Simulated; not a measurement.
# Calculated records

## C(110) slab, H on both faces (180 atoms): cheaper and dearer calculations compared

The cell holds 180 atoms: 120 C and 60 H. Cell: a = 12.611 Å, b = 10.701 Å, c = 15.563 Å, α = 90.0°, β = 90.0°, γ = 90.0°. It derives from C (diamond-structure). diamond-structure C (a = 3.567 A), (110) slab of 4 atomic planes, 5 x 3 surface cells, H on the broken bonds of both faces, 10 A of vacuum; displaced by a Gaussian of 0.02 A. Regions: slab, 120 atoms (120 C); hydrogen, 60 atoms (60 H). Vacuum lies along c.

- method: Kohn-Sham DFT, PBE+D3(BJ), PAW (set soft_2), plane waves (and 2 further levels or steps)
- program: unnamed code
- settings of one run: cutoff 420 eV, 1×1×1 k-mesh, fixed occupations, threads 4, repeats 1×1×1
- cost: 6 runs, 8.1 min in all on 4 threads of Arm Neoverse V2, shared host (the runs of this entry)
- notes: One k-point samples the zone, so gaps and level spacings can miss the band edges. The program’s warnings: xc potential rough in thin density. At 180 atoms the run with support functions low takes roughly 2.4 times the time of plane waves (whose run also made extra analyses, so the like-for-like ratio is larger), in 11 SCF cycles against 8. The geometry was built by rule, was displaced at random and isn’t relaxed at this level: its force components are 1.0 eV/Å r.m.s. Beside vacuum, support functions can miss their usual error bounds without a warning. Only the Γ point is sampled, in a cell whose shortest periodic width is 11 Å.
- free energy per atom: -172.6506 eV/atom
- r.m.s. force component: 1.025 eV/Å
- spacing of highest filled and lowest empty level: 2.32 eV
- potential in mid-vacuum, over the Fermi level: 3.343 eV
- wall time of the 6 DFT runs: 8.1 min

Tightening the reference moves its forces by 0.36 % with a cutoff of 600 eV and 0.018 % with cutting off the images along the normal, within the tolerance. No finished run tests a denser k-mesh on its own, so convergence there is open. Of the other numerical variants, basis.ecutwfc = "400 eV" (0.34 %) and support functions low (0.42 %) stay within 1 % of the reference. The change to functional r2SCAN+D3(BJ) (500 eV) moves the forces by 94 meV/Å r.m.s. (9.1 %).

[Hosts, paths, dates, database ids (printed as entryN), source tags and the programs' standing remarks are cut or masked in the printed files.]
